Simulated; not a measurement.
Ga2AsP (zincblende [001] superlattice) (P-4m2), computed twice by G0W0.

The structure was built from a prototype and need not be the compound's stable phase.

```cif
data_structure
_symmetry_space_group_name_H-M 'P 1'
_symmetry_Int_Tables_number 1
_cell_length_a 3.9259
_cell_length_b 3.9259
_cell_length_c 11.0770
_cell_angle_alpha 90.000
_cell_angle_beta 90.000
_cell_angle_gamma 90.000
_cell_volume 170.73
loop_
_atom_site_label
_atom_site_type_symbol
_atom_site_fract_x
_atom_site_fract_y
_atom_site_fract_z
_atom_site_occupancy
Ga1 Ga 0.00000 0.00000 0.06022 1
As2 As 0.50000 0.00000 0.18988 1
Ga3 Ga 0.50000 0.50000 0.31936 1
As4 As 0.00000 0.50000 0.44884 1
Ga5 Ga 0.00000 0.00000 0.57850 1
P6 P 0.50000 0.00000 0.69887 1
Ga7 Ga 0.50000 0.50000 0.81936 1
P8 P 0.00000 0.50000 0.93985 1
```

The structure was relaxed with PBEsol. The runs that relaxed it are not among those shown.

The first (start PBEsol, 4×4×2 mesh, 331 empty bands, screening to 90 eV, PAW set soft_1 files; 8 threads of Arm Neoverse V2, shared host) gave, on its mesh: starting gap 1.04 eV, G0W0 gap 1.80 eV, RPA ε∞ (mean) 21.21, 98 s.

The second gave: starting gap 1.04 eV, G0W0 gap 1.55 eV, RPA ε∞ (mean) 22.13, 19 s.

Q: What was changed in the input? Choose among start, files, mesh, bands and cutoff, frequency model or another key.

Changed: empty bands from 331 to 83 and screening cutoff (eV) from 90.0 to 36. The starting gap stayed, which rules out the functional and points to the GW step. Other changes could give like numbers; this is the one that was made.

Limits: not at the basis limit; no spin-orbit coupling; coarse k mesh.

[Paths, hosts, dates, memory and timing lines, banners, echoed tables and standing remarks are left out of the program output.]

[Logs are printed without paths, hosts, clocks, repeated set-up lines and the standing remarks that a program may print on its own settings, such as how far it seeks lower states.]

[Runs of the session that timed out or met a known fault of the program may be left out.]

[Cells called generated may have been cut or substituted from an entry of the Crystallography Open Database or the Materials Project.]

[Hosts, paths, dates, database ids (printed as entryN), source tags and the programs' standing remarks are cut or masked in the printed files.]
